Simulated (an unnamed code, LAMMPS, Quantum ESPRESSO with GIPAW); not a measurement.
# From 27Al NMR to local structure in Si5Al8Sr5O27

The model is an aluminosilicate glass of 45 atoms, Si5Al8Sr5O27, relaxed by DFT. Its 27Al parameters were calculated by GIPAW (PBE, shifts against aqueous Al3+), field gradients by PAW.

Simulated spectrum: 27Al fast MAS, 20 T (222.1 MHz), central transition to second order, lines broadened by 4 ppm; rigid lattice, with dipolar and J couplings and satellite transitions left out.

δ (ppm), intensity and a bar:
```
    111.4       0.00 
    106.0       0.00 
    100.5       0.00 
     95.1       0.00 
     89.6       0.07 ##
     84.2       0.22 #######
     82.8       0.23 #######
     78.7       0.19 ######
     73.3       0.16 #####
     67.8       0.44 #############
     62.4       0.80 ########################
     60.1       0.89 ###########################
     57.0       0.56 #################
     51.5       0.13 ####
     46.1       0.06 ##
     40.6       0.11 ###
     35.2       1.00 ##############################
     29.7       0.09 ###
     24.3       0.05 ##
     18.8       0.05 #
     13.4       0.04 #
      7.9       0.04 #
      2.5       0.05 ##
     -2.9       0.03 #
     -8.4       0.02 #
    -13.8       0.02 #
    -19.3       0.02 
    -24.7       0.01 
    -30.2       0.01 
    -35.6       0.01 
    -41.1       0.01 
    -46.5       0.00 
    -51.9       0.00 
    -57.4       0.00 
    -62.8       0.00 
    -68.3       0.00 
    -73.7       0.00 
    -78.7       0.00
```

Well-separated maxima, weaker and overlapping ones left out (ppm: height): 82.8: 0.23, 60.1: 0.89, 35.2: 1.00.

```
line  δ_iso (ppm)  span on the shift scale (ppm)  |C_Q| (MHz)   η_Q
   1         90.2                           53.2         7.85  0.50
   2         75.6                           79.8        10.13  0.43
   3         73.5                           77.9         8.42  0.57
   4         68.9                           21.5         7.32  0.13
   5         66.0                          138.9        19.43  0.65
   6         64.4                           44.7         5.68  0.87
   7         39.1                           84.2         5.22  0.28
   8         36.4                           68.7         3.03  0.61
```

Q: Sort the Al atoms by their surroundings.

In the model: Al[4]: lines 1, 2, 3, 4, 5, 6; Al[5]: lines 7, 8. The classes stand apart in shift or in quadrupolar coupling.

```
atom  surroundings                                                   further  mean bond (Å)  bridge angle (°)  δ_iso (ppm)
Al10         Al[4]                  next 3 Al, 1 Si (an anion bridges three)          1.775               134         90.2
Al11         Al[4]                  next 3 Al, 2 Si (an anion bridges three)          1.794               119         75.6
 Al9         Al[4]                  next 4 Al, 1 Si (an anion bridges three)          1.777               163         73.5
 Al7         Al[4]                  next 4 Al, 1 Si (an anion bridges three)          1.801               124         68.9
Al12         Al[4]                  next 1 Al, 3 Si (an anion bridges three)          1.815               154         66.0
Al13         Al[4]                                                 next 4 Si          1.779               128         64.4
 Al8         Al[5]  next 5 Al, 2 Si (an anion bridges three) (a shared edge)          1.874               155         39.1
 Al6         Al[5]  next 4 Al, 3 Si (an anion bridges three) (a shared edge)          1.883               151         36.4
```

Higher coordination shields Al: the mean shift drops by 35 ppm for each further neighbour. The shares of structural units belong to this one small cell, cooled at 50 K/ps, and are not those of a real glass; strain and the lack of motion tend to raise C_Q of tetrahedral and modifier sites. Non-bridging oxygen on aluminium is rare in real glasses unless modifiers are in large excess, and a fast quench makes more of it. In tests on four oxide crystals this set-up gave field gradients 4 to 9 % above those of a second PAW code at oxygen, and 6 % below at Al in corundum. The response used a single k-point, (¼, ¼, ¼). In tests on three oxide cells of about 25 atoms that left errors of 1 to 3.5 ppm on Si and Al, under 1 ppm on B, Li and H and 5 to 12 ppm on O (r.m.s., against a shifted 2×2×2 mesh); other nuclei were not tested. Spans missed by up to 10 ppm on Si and Al and by tens of ppm on O, so none are given for anions. The reference line of 27Al has a scatter of 4.0 ppm.

Measured cost of this study's runs, whether or not they are used above (PBE, Sr5Al8Si5O27, 45 atoms), on shared hosts:

| program | run | k-mesh | cutoff | hardware | wall time |
| --- | --- | --- | --- | --- | --- |
| unnamed code | SCF and fields at the nuclei | 2×2×2 | 420 eV | 4 threads of Arm Neoverse V1 | 34 s |

Each time is that of one step. Some steps read the files of earlier runs, which need not all be listed here.

[Logs are printed without paths, hosts, clocks, repeated set-up lines and the standing remarks that a program may print on its own settings, such as how far it seeks lower states.]

[Hosts, paths, dates, database ids (printed as entryN), source tags and the programs' standing remarks are cut or masked in the printed files.]

[Where a shifted k mesh is named, it is that of the shielding runs; field gradients and relaxations by the unnamed code can have run on the unshifted mesh.]

[This study's Quantum ESPRESSO runs used a patched development version (8.0dev).]
